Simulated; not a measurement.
# LaBi (model cell, started as zinc blende): phonons and vibrational spectra

Task: relax LaBi (model cell, started as zinc blende), then find its harmonic phonons.

Program: an electronic-structure code. Level of theory: DFT PBEsol, scalar-relativistic, plane waves, PAW. Results are calculated unless marked as measured.

The structure was built from a prototype and need not be the compound's stable phase.

**1. The structure**

Symmetry: F-43m, No. 216, cubic system. Conventional cell: a = 7.229 Å, b = 7.229 Å, c = 7.229 Å, α = 90.00°, β = 90.00°, γ = 90.00°. Nearest to La lie 4 Bi at 3.13 Å. Bi has 4 La at 3.13 Å nearest. Farther neighbours are not listed.

Structure file:

```cif
data_structure
_symmetry_space_group_name_H-M 'F-43m'
_symmetry_Int_Tables_number 216
_cell_length_a 7.2289
_cell_length_b 7.2289
_cell_length_c 7.2289
_cell_angle_alpha 90.000
_cell_angle_beta 90.000
_cell_angle_gamma 90.000
_cell_volume 377.76
loop_
_atom_site_label
_atom_site_type_symbol
_atom_site_symmetry_multiplicity
_atom_site_Wyckoff_symbol
_atom_site_fract_x
_atom_site_fract_y
_atom_site_fract_z
_atom_site_occupancy
La1 La 4 a 0.00000 0.00000 0.00000 1
Bi1 Bi 4 d 0.25000 0.25000 0.75000 1
```

**2. Bringing the structure to rest**

The cell and atoms are relaxed, since residual forces and stress would shift the frequencies.

The input, input.yaml:

```yaml
crystal:
  lattice:
    - [0.0, 3.61444, 3.61444]
    - [3.61444, 0.0, 3.61444]
    - [3.61444, 3.61444, 0.0]
  atoms:
    - { symbol: La, position: [0.0, 0.0, 0.0] }
    - { symbol: Bi, position: [0.25, 0.25, 0.25] }
kpoints:
  mp_grid: { grid: [6, 6, 6] }
hamiltonian:
  xc: pbesol
scf:
  occupations: { method: gaussian, width: 0.02 }
output:
  forces: true
  stress: true
  eigenvalues: true
  write_density: true
  write_potential: true
  elf: true
  volumetric_format: npy
relax:
  adjacent_minimum: "off"
  f_tol: 0.005
  max_steps: 80
  cell: { stress_tol: 0.05 }
```

Run with:

```
$ dft run input.yaml --threads 4 --pin off --max-ram 7168MiB --backend cpu --events-out ev --progress --plain --runs-dir out
```

Numbers of over 12 decimals in the logs are rounded to 6 here.

Log:

```text
Engine: dft, aarch64-unknown-linux-gnu
Pseudopotentials: kind: paw
Pseudopotential: La, paw, valence charge 11, recommended cutoff 420 eV (normal), La.paw
Pseudopotential: Bi, paw, valence charge 15, recommended cutoff 420 eV (normal), Bi.paw
Functional definition: PBEsol
  exchange = pbesol_x
  correlation = pbesol_c
Crystal: 2 atoms, lattice volume = 94.439 Å³
Basis set: ecut = 420 eV, 1837 PW (Γ), exchange–correlation on 72×72×72 points (8 copies of the dense FFT grid, shifted against one another)
Bands: 17, of which v1, the nominal top of the filled ones, is band 13 counted from 1 (12 counted from 0)
Symmetry: 24 space group operations
Space group: F-43m (ITA 216), of the structure as read, at distance tolerance 4.6e-5 Å
k-points: 16 of 216 (time reversal used)
Non-local potential: La, projectors of the file, l = 0: 3, l = 1: 2, l = 2: 2, l = 3: 3
Non-local potential: Bi, projectors of the file, l = 0: 2, l = 1: 2, l = 2: 2, l = 3: 2
PAW form: soft (Blöchl's): semilocal exchange-correlation on the pseudo side does not see the compensation charge
PAW frozen core: La, regenerated for the run's functional, and the local potential with it (the file was generated under x = pbe(κ = 0.804, μ = 0.219515), c = pbe(β = 0.066725))
PAW frozen core: Bi, regenerated for the run's functional, and the local potential with it (the file was generated under x = pbe(κ = 0.804, μ = 0.219515), c = pbe(β = 0.066725))
PAW one-centre angular grid: La, 590 points (default); XC on 64 Gauss nodes
PAW one-centre angular grid: Bi, 590 points (default); XC on 64 Gauss nodes
Initial density: superposition of atomic densities (neutral atoms: chi_scale 0, normalization atom), corrected by the library's trained network
Initial wavefunctions: pseudopotential atomic-orbital guess
Functional: x = pbesol(κ = 0.804, μ = 0.123457), c = pbesol(β = 0.046)
SCF iter   1: F=—  HF=-18404.136403 eV  |F-HF|=—  |Δ(HF+E_count)|=         —  Δρ=2.70e-3  dr2=1.15e-2  ethr=1.77e-3  ⟨swp⟩=4.3  Hψ=1178  notcnv=0
preconditioner: auto → none  [insulator: Δε(μ)=1.093 eV  Ē_g=4.861 eV  σ=0.020 eV  W_gap=1.00  n_scr=14 (ndim 8)  ℏωp=10.8 eV  f_vac=0.048  D(μ)=0.00/eV (n_scr^D=0)  ε∞_Penn≈5.9]
SCF iter   2: F=—  HF=-18404.135524 eV  |F-HF|=—  |Δ(HF+E_count)|=   8.80e-4  Δρ=1.07e-3  dr2=8.69e-4  ethr=4.41e-5  ⟨swp⟩=3.0  Hψ=696  notcnv=0
SCF iter   3: F=—  HF=-18404.135932 eV  |F-HF|=—  |Δ(HF+E_count)|=   4.09e-4  Δρ=4.38e-4  dr2=1.54e-4  ethr=3.34e-6  ⟨swp⟩=2.0  Hψ=481  notcnv=0
SCF iter   4: F=—  HF=-18404.136033 eV  |F-HF|=—  |Δ(HF+E_count)|=   1.00e-4  Δρ=1.31e-4  dr2=3.60e-5  ethr=5.93e-7  ⟨swp⟩=2.7  Hψ=536  notcnv=0
SCF iter   5: F=—  HF=-18404.136023 eV  |F-HF|=—  |Δ(HF+E_count)|=   1.01e-5  Δρ=3.22e-5  dr2=1.28e-6  ethr=1.38e-7  ⟨swp⟩=2.9  Hψ=538  notcnv=0
SCF iter   6: F=-18404.136023 eV  HF=-18404.136023 eV  |F-HF|=1.09e-8  |Δ(HF+E_count)|=   2.84e-7  Δρ=7.75e-6  dr2=5.01e-8  ethr=3.85e-10  ⟨swp⟩=9.8  Hψ=2377  notcnv=0
SCF 1 converged in 6 iterations: F = -18404.136023 eV  dr2 = 5.01e-8
  greatest PAW one-centre occupation: 0.985 electrons in one spin orbital (limit 2), on the Bi atom at site 1 (counted from 0), in its partial waves of l = 2
relax step   1: F+E_penalty+E_count = -18404.13602298 eV  Δ(F+E_penalty+E_count) = +0.000e0 eV  max|allowed force component| = 3.238e-17 eV/Å  Δτ_max = 0.0000 Å  P = +0.957 GPa  Ω = 94.439 Å³  (6 SCF iters, dr2 threshold 1.00e-7 eV, accepted)
Crystal: 2 atoms, lattice volume = 98.063 Å³
Basis set: ecut = 420 eV, 1917 PW (Γ), exchange–correlation on 72×72×72 points (8 copies of the dense FFT grid, shifted against one another)
Initial density: handed on by an earlier stage of this run
Initial wavefunctions: those handed on with the density
iter 1 solved again at ethr=1.11e-5 eV; its pass at ethr=3.10e-3 eV (dr2=2.90e-3 eV) is discarded
SCF iter   1: F=—  HF=-18404.143634 eV  |F-HF|=—  |Δ(HF+E_count)|=         —  Δρ=1.26e-3  dr2=3.73e-3  ethr=1.11e-5  ⟨swp⟩=2.1  Hψ=2447  notcnv=0
preconditioner: auto → none  [insulator: Δε(μ)=1.205 eV  Ē_g=4.793 eV  σ=0.020 eV  W_gap=1.00  n_scr=14 (ndim 8)  ℏωp=10.6 eV  f_vac=0.059  D(μ)=0.00/eV (n_scr^D=0)  ε∞_Penn≈5.9]
SCF iter   2: F=—  HF=-18404.142948 eV  |F-HF|=—  |Δ(HF+E_count)|=   6.86e-4  Δρ=7.99e-4  dr2=1.08e-3  ethr=1.11e-5  ⟨swp⟩=3.6  Hψ=615  notcnv=0
SCF iter   3: F=—  HF=-18404.142720 eV  |F-HF|=—  |Δ(HF+E_count)|=   2.28e-4  Δρ=2.90e-4  dr2=1.21e-4  ethr=4.17e-6  ⟨swp⟩=4.4  Hψ=611  notcnv=0
SCF iter   4: F=—  HF=-18404.142735 eV  |F-HF|=—  |Δ(HF+E_count)|=   1.48e-5  Δρ=7.95e-5  dr2=6.36e-6  ethr=4.66e-7  ⟨swp⟩=2.0  Hψ=320  notcnv=0
SCF iter   5: F=—  HF=-18404.142736 eV  |F-HF|=—  |Δ(HF+E_count)|=   1.09e-6  Δρ=1.82e-5  dr2=2.91e-7  ethr=2.45e-8  ⟨swp⟩=2.1  Hψ=462  notcnv=0
SCF iter   6: F=-18404.142736 eV  HF=-18404.142736 eV  |F-HF|=1.80e-9  |Δ(HF+E_count)|=   2.50e-7  Δρ=2.03e-6  dr2=5.77e-9  ethr=7.69e-10  ⟨swp⟩=11.4  Hψ=2162  notcnv=0
SCF 2 converged in 6 iterations: F = -18404.142736 eV  dr2 = 5.77e-9
relax step   2: F+E_penalty+E_count = -18404.14273606 eV  Δ(F+E_penalty+E_count) = -6.713e-3 eV  max|allowed force component| = 1.388e-17 eV/Å  Δτ_max = 0.0000 Å  P = -0.306 GPa  Ω = 98.063 Å³  energy of the carried Pulay correction = -1.964e-4 eV  (6 SCF iters, dr2 threshold 2.00e-7 eV, accepted)
Crystal: 2 atoms, lattice volume = 97.160 Å³
iter 1 solved again at ethr=5.17e-7 eV; its pass at ethr=3.10e-3 eV (dr2=1.34e-4 eV) is discarded
SCF iter   1: F=—  HF=-18404.143746 eV  |F-HF|=—  |Δ(HF+E_count)|=         —  Δρ=3.04e-4  dr2=2.14e-4  ethr=5.17e-7  ⟨swp⟩=3.1  Hψ=2366  notcnv=0
preconditioner: auto → none  [insulator: Δε(μ)=1.165 eV  Ē_g=4.769 eV  σ=0.020 eV  W_gap=1.00  n_scr=14 (ndim 8)  ℏωp=10.7 eV  f_vac=0.042  D(μ)=0.00/eV (n_scr^D=0)  ε∞_Penn≈6.0]
SCF iter   2: F=—  HF=-18404.143705 eV  |F-HF|=—  |Δ(HF+E_count)|=   4.17e-5  Δρ=1.91e-4  dr2=5.97e-5  ethr=5.17e-7  ⟨swp⟩=2.7  Hψ=545  notcnv=0
SCF iter   3: F=—  HF=-18404.143688 eV  |F-HF|=—  |Δ(HF+E_count)|=   1.62e-5  Δρ=6.99e-5  dr2=6.69e-6  ethr=2.30e-7  ⟨swp⟩=2.9  Hψ=528  notcnv=0
SCF iter   4: F=—  HF=-18404.143689 eV  |F-HF|=—  |Δ(HF+E_count)|=   3.62e-7  Δρ=1.82e-5  dr2=3.27e-7  ethr=2.57e-8  ⟨swp⟩=2.0  Hψ=320  notcnv=0
SCF iter   5: F=-18404.143689 eV  HF=-18404.143689 eV  |F-HF|=9.42e-9  |Δ(HF+E_count)|=   6.20e-8  Δρ=3.93e-6  dr2=1.47e-8  ethr=7.69e-10  ⟨swp⟩=11.0  Hψ=2231  notcnv=0
SCF 3 converged in 5 iterations: F = -18404.143689 eV  dr2 = 1.47e-8
relax step   3: F+E_penalty+E_count = -18404.14368893 eV  Δ(F+E_penalty+E_count) = -9.529e-4 eV  max|allowed force component| = 1.156e-17 eV/Å  Δτ_max = 0.0000 Å  P = -0.013 GPa  Ω = 97.160 Å³  energy of the carried Pulay correction = -1.482e-4 eV  (5 SCF iters, dr2 threshold 2.00e-7 eV, accepted)
Initial wavefunctions: pseudopotential atomic-orbital guess (no wavefunctions were taken with the density)
iter 1 solved again at ethr=3.32e-7 eV; its pass at ethr=3.10e-3 eV (dr2=8.64e-5 eV) is discarded
SCF iter   1: F=—  HF=-18404.143659 eV  |F-HF|=—  |Δ(HF+E_count)|=         —  Δρ=1.27e-4  dr2=4.88e-7  ethr=3.32e-7  ⟨swp⟩=3.1  Hψ=2073  notcnv=0
preconditioner: auto → none  [insulator: Δε(μ)=1.171 eV  Ē_g=4.779 eV  σ=0.020 eV  W_gap=1.00  n_scr=14 (ndim 8)  ℏωp=10.7 eV  f_vac=0.046  D(μ)=0.00/eV (n_scr^D=0)  ε∞_Penn≈6.0]
SCF iter   2: F=—  HF=-18404.143790 eV  |F-HF|=—  |Δ(HF+E_count)|=   1.31e-4  Δρ=6.36e-5  dr2=1.17e-7  ethr=1.88e-9  ⟨swp⟩=2.9  Hψ=502  notcnv=0
SCF iter   3: F=—  HF=-18404.143826 eV  |F-HF|=—  |Δ(HF+E_count)|=   3.59e-5  Δρ=2.06e-5  dr2=2.61e-8  ethr=4.49e-10  ⟨swp⟩=2.2  Hψ=468  notcnv=0
SCF iter   4: F=—  HF=-18404.143830 eV  |F-HF|=—  |Δ(HF+E_count)|=   3.89e-6  Δρ=4.10e-6  dr2=5.78e-9  ethr=1.00e-10  ⟨swp⟩=2.1  Hψ=458  notcnv=0
SCF iter   5: F=—  HF=-18404.143830 eV  |F-HF|=—  |Δ(HF+E_count)|=   1.29e-7  Δρ=7.44e-7  dr2=9.01e-11  ethr=2.22e-11  ⟨swp⟩=2.0  Hψ=384  notcnv=0
SCF iter   6: F=-18404.143830 eV  HF=-18404.143830 eV  |F-HF|=4.37e-11  |Δ(HF+E_count)|=   4.82e-9  Δρ=1.03e-7  dr2=8.80e-12  ethr=1.00e-12  ⟨swp⟩=6.7  Hψ=1403  notcnv=0
SCF 4 converged in 6 iterations: F = -18404.143830 eV  dr2 = 8.80e-12
relax step   4: F+E_penalty+E_count = -18404.14383021 eV  Δ(F+E_penalty+E_count) = -1.413e-4 eV  max|allowed force component| = 1.388e-17 eV/Å  Δτ_max = 0.0000 Å  P = -0.014 GPa  Ω = 97.160 Å³  stress off target by 1.38e-2 GPa  SCF on the basis re-selected at this cell (its energy is not comparable with the rows above)  (6 SCF iters)
basis re-selected at this cell: Δ(F+E_penalty+E_count) = -1.413e-4 eV, ΔP = -0.001 GPa vs the last step (what re-selecting the basis moved, of the pressure what is left beyond the Pulay correction that the steps carried, after the strain that the cell walked since its last selection, with what the two solves' SCF thresholds leave and, on support functions, any second-order correction that the steps lacked; it is no m [...]
SCF converged after 6 iterations
Free energy (F): -18404.143830 eV
Harris-Foulkes:  -18404.143830 eV  (|F-HF|=4.37e-11)
Internal energy: -18404.143830 eV  (E = F + TS)
E sigma→0 (E₀):  -18404.143830 eV
Fermi energy:    6.573307 eV
--- Per-component energies (eV) ---
  E_band       = -240.404242
  E_kinetic    = 495.368270
  E_local      = -2458.325511  (includes V_loc(G=0)·N_el)
  E_nonlocal   = 656.609076
  E_hartree    = 854.013234
  E_xc         = -286.644738
  E_vxc        = -289.009991  (∫ρ·V_xc dr)
  E_paw        = -15839.232353  (= ΣΔE_a)
  E_vpaw       = -353.071991  (= ΣTr[D̂ρ^β])
  E_aug_tail   = -0.000471  (compensation charges beyond the density's cutoff)
  E_ewald      = -1826.190597
  E_core_change = 0.259262  (= ΣΔE_core)
  E_smearing   = -0.000000  (= −TS)
  E_closure    = 0.000000  (closes the sum)
  Σ components = -18404.143830   (vs F -18404.143830, Δ=0.00e0)
--- Forces (eV/Å), atoms counted from 1 ---
  atom   1  La     0.00000000     0.00000000     0.00000000
  atom   2  Bi     0.00000000     0.00000000     0.00000000
  max |Σ_I F_I| component: 1.90e-16 eV/Å
--- Stress (GPa, compression-positive) ---
       -0.013751      -0.000000      -0.000000
       -0.000000      -0.013751       0.000000
       -0.000000       0.000000      -0.013751
  P = ⅓ Tr σ = -0.0138 GPa (-0.138 kbar)
--- Band table (eV; the first three rows and the last of 16) ---
  k-point 0: bands = [... 9 lower, -3.5132, 5.0297, 5.0297, 5.0297, 7.1997, 8.0051, 8.0051, 8.0051]
  k-point 1: bands = [... 9 lower, -3.4159, 4.7632, 5.1195, 5.1195, 7.5950, 7.9780, 7.9780, 7.9954]
  k-point 2: bands = [... 9 lower, -3.2270, 4.5954, 5.2797, 5.2797, 7.8144, 7.9380, 7.9380, 7.9820]
  k-point 15: bands = [... 9 lower, -3.0064, 4.5255, 5.3912, 5.9880, 7.1586, 7.9458, 7.9651, 8.0110]
--- Relaxed structure (3 steps of the walk, 3 accepted, 1 SCFs on fresh bases) ---
  F+E_penalty+E_count = -18404.14383021 eV   max|allowed force component| = 1.388e-17 eV/Å   (the final SCF, on the basis selected at the relaxed cell)
  cell:  # Å, volume = 97.1599 Å³
    - [0, 3.648820, 3.648820]
    - [3.648820, 0, 3.648820]
    - [3.648820, 3.648820, 0]
  atoms:
    - { symbol: La, position: [0, 0, 0] }
    - { symbol: Bi, position: [0.25, 0.25, 0.25] }
```

It took 3.6 s on 4 threads of Arm Neoverse V2, shared host; peak memory 0.39 GiB; 13 s of CPU time.

The steps of the relaxation:

```tsv
step	energy less that of the first step (eV)	largest force component (eV/Å)	pressure (GPa)	volume (Å³)
1	0.0000	0.0000	0.96	94.44
2	-0.0067	0.0000	-0.31	98.06
3	-0.0077	0.0000	-0.01	97.16
4*	-0.0078	0.0000	-0.01	97.16
```

Relaxation steps marked * repeat the geometry before them on a plane-wave basis chosen anew for their cell, so energy and pressure can jump there.

The run keeps the 24 symmetry operations that it works with, so distortions that break them were not tested.

```tsv
conventional cell, symmetrised	before	after	change
a (Å)	7.229	7.298	+1.0 %
b (Å)	7.229	7.298	+1.0 %
c (Å)	7.229	7.298	+1.0 %
volume (Å³/atom)	47.22	48.58	+2.9 %
```

Final coordinates:

```cif
data_structure
_symmetry_space_group_name_H-M 'P 1'
_symmetry_Int_Tables_number 1
_cell_length_a 5.1602
_cell_length_b 5.1602
_cell_length_c 5.1602
_cell_angle_alpha 60.000
_cell_angle_beta 60.000
_cell_angle_gamma 60.000
_cell_volume 97.16
loop_
_atom_site_label
_atom_site_type_symbol
_atom_site_fract_x
_atom_site_fract_y
_atom_site_fract_z
_atom_site_occupancy
La1 La 0.00000 0.00000 0.00000 1
Bi2 Bi 0.25000 0.25000 0.25000 1
```

This step gave:

| Item | Value |
| --- | --- |
| pressure | -0.01375 GPa |
| gap on the k-mesh | 1.171 eV |
| volume per atom | 48.58 Å³ |
| direct gap on mesh | 1.171 eV |

Electrostatic potential energy in the ac plane of a cell with a along [110], b along [-110] and c along [001] of the cube at fractional y = 0.000, with atoms of La and Bi within 0.2 Å of it. With pseudopotentials it is smooth inside the atoms' cores, unlike the true potential.

Ten even steps from '0' (-62 eV) to '9' (11 eV), each cell a mean:
```
53479999999743543689999998634
34689988899863335789888898753
67888754578887667898655789876
88998510158998888987200278988
99997200027999999985000058999
99998300038999999986100168999
99998621368999999997411489999
99999877789999999999877899999
99999999999999999999999999999
99999999999999999999999999999
99999999999999999999999999999
99999999999999999999999999999
99999999999999999999999999999
99999999999999999999999999999
99999999999999999999999999999
99999999999999999999999999999
78899999999988778999999999987
45789999999875446899999999864
33589999999853334789999998743
73479999999743753689999998635
```
Columns run along a (10.3 Å; values clipped at the 3rd and 97th percentile), rows up along c (7.3 Å), edges of the conventional cell, whose origin can differ from the input's. Atoms in or near the plane, at fractional coordinates: La at (0.50, 0.00), La at (0.00, 0.00), Bi at (0.75, 0.75), Bi at (0.25, 0.75).

ELF in the ac plane of a cell with a along [110], b along [-110] and c along [001] of the cube at fractional y = 0.000, with atoms of La and Bi within 0.2 Å of it. It is the smooth field of the valence electrons, not physical close to the nuclei.

Values, 11 rows by 16 columns, each cell a mean:
```
0.54 0.64 0.33 0.55 0.56 0.39 0.52 0.63 0.54 0.64 0.33 0.55 0.56 0.39 0.52 0.63
0.54 0.34 0.47 0.40 0.37 0.47 0.36 0.49 0.54 0.34 0.47 0.40 0.37 0.47 0.36 0.49
0.09 0.42 0.47 0.18 0.14 0.41 0.49 0.14 0.09 0.42 0.47 0.18 0.14 0.41 0.49 0.14
0.12 0.49 0.49 0.34 0.29 0.46 0.53 0.20 0.12 0.49 0.49 0.34 0.29 0.46 0.53 0.20
0.07 0.32 0.54 0.54 0.53 0.55 0.40 0.10 0.07 0.32 0.54 0.54 0.53 0.55 0.40 0.10
0.03 0.10 0.31 0.51 0.53 0.38 0.14 0.04 0.03 0.10 0.31 0.51 0.53 0.38 0.14 0.04
0.05 0.05 0.07 0.13 0.15 0.08 0.05 0.05 0.05 0.05 0.07 0.13 0.15 0.08 0.05 0.05
0.06 0.06 0.04 0.03 0.03 0.04 0.05 0.06 0.06 0.06 0.04 0.03 0.03 0.04 0.05 0.06
0.10 0.05 0.03 0.02 0.02 0.03 0.04 0.09 0.10 0.05 0.03 0.02 0.02 0.03 0.04 0.09
0.72 0.47 0.06 0.06 0.08 0.04 0.34 0.70 0.72 0.47 0.06 0.06 0.08 0.04 0.34 0.70
0.42 0.77 0.19 0.33 0.40 0.15 0.65 0.58 0.42 0.77 0.19 0.33 0.40 0.15 0.65 0.58
```
Columns run along a (10.3 Å), rows up along c (7.3 Å), edges of the conventional cell, whose origin can differ from the input's. Atoms in or near the plane, at fractional coordinates: La at (0.50, 0.00), La at (0.00, 0.00), Bi at (0.75, 0.75), Bi at (0.25, 0.75).

Valence density in the ac plane of a cell with a along [110], b along [-110] and c along [001] of the cube at fractional y = 0.000, with atoms of La and Bi within 0.2 Å of it. It is the smooth field of the valence electrons, not physical close to the nuclei.

Ten steps, logarithmic in the rise over the least value, from '_' (0.0 e/Å³) to '@' (7.6 e/Å³), each cell a mean:
```
******==::::::::::::::==**********++--::::::::::::--++****
****++--::----==----::--++******++==----------------==++**
++==------==******==------==++++==----==++****++==----==++
::::::--==**%%@@%%**==--::::::::::::--++##%%%%##++--::::::
......--==##@@@@@@##==::..........::--**%%@@@@%%**--::....
____..::==##@@@@@@##==::..______..::--++%%@@@@%%++--::..__
____..::--++##%%##++--::..________..::==**%%%%**==::..____
______..::--==++==--::..__________..::--==++++==--....____
________..::::--::::..______________....::----::....______
__________..........__________________............________
__________________________________________________________
__________________________________________________________
__________________________________________________________
__________________________________________________________
__________________________________________________________
....______________________........____________________....
----::..______________..::------::..________________..::--
**++==::______________::==++**++++--..____________..--++++
****++--..__________..--++********==::__________..::==****
******==::..........::==**********++::............--++****
```
Columns run along a (10.3 Å), rows up along c (7.3 Å), edges of the conventional cell, whose origin can differ from the input's. Atoms in or near the plane, at fractional coordinates: La at (0.50, 0.00), La at (0.00, 0.00), Bi at (0.75, 0.75), Bi at (0.25, 0.75).

In this step the volume went from 47.22 to 48.58 Å³/atom.

**3. Relaxing to small forces for the phonons**

Phonons need a cell at rest on their own settings, so the relaxation is repeated with tight tolerances on forces and stress on the k mesh and occupations of the first response run.

The input, input.yaml:

```yaml
crystal:
  lattice:
    - [0.0, 3.648819618, 3.648819618]
    - [3.648819618, 0.0, 3.648819618]
    - [3.648819618, 3.648819618, 0.0]
  atoms:
    - { symbol: La, position: [0.0, 0.0, 0.0] }
    - { symbol: Bi, position: [0.25, 0.25, 0.25] }
kpoints:
  mp_grid: { grid: [8, 8, 8] }
hamiltonian:
  xc: pbesol
scf:
  occupations: { method: fixed }
output:
  forces: true
  stress: true
  eigenvalues: true
relax:
  adjacent_minimum: "off"
  f_tol: 0.001
  max_steps: 60
  cell: { stress_tol: 0.01 }
```

Log:

```text
[...]
Crystal: 2 atoms, lattice volume = 97.160 Å³
Basis set: ecut = 420 eV, 1917 PW (Γ), exchange–correlation on 72×72×72 points (8 copies of the dense FFT grid, shifted against one another)
Bands: 17, of which v1, the nominal top of the filled ones, is band 13 counted from 1 (12 counted from 0)
Symmetry: 24 space group operations
[...]
k-points: 29 of 512 (time reversal used)
[...]
k-point 28: bands = [... 9 lower, -3.0016, 4.8835, 4.9712, 5.9986, 7.1519, 7.9553, 7.9687, 8.0136]
--- Relaxed structure (2 steps of the walk, 2 accepted, 1 SCFs on fresh bases) ---
[...]
cell:  # Å, volume = 97.1123 Å³
    - [0, 3.648223, 3.648223]
    - [3.648223, 0, 3.648223]
    - [3.648223, 3.648223, 0]
  atoms:
    - { symbol: La, position: [0, 0, 0] }
    - { symbol: Bi, position: [0.25, 0.25, 0.25] }
[key lines of the parts left out:]
SCF converged after 6 iterations
Free energy (F): -18404.143739 eV
Fermi energy:    5.998562 eV
P = ⅓ Tr σ = 0.0037 GPa (0.037 kbar)
```

Run time: 4 s. Hardware: 4 threads; peak memory 0.4 GiB; 15 s of CPU time.

Little changed from the start: no atom moved by 0.005 Å and no cell edge by 0.1 %.

Numbers from this step:

| Item | Value |
| --- | --- |
| pressure | 0.003676 GPa |
| gap on the k-mesh | 1.153 eV |
| volume per atom | 48.56 Å³ |
| direct gap on mesh | 1.153 eV |

The forces vanish by symmetry and the pressure is 0.004 GPa, within the tolerances set. The cell now holds 48.56 Å³/atom.

(Part 1 of 2 ends here.)

[Logs are printed without paths, hosts, clocks, repeated set-up lines and the standing remarks that a program may print on its own settings, such as how far it seeks lower states.]

[Hosts, paths, dates, database ids (printed as entryN), source tags and the programs' standing remarks are cut or masked in the printed files.]
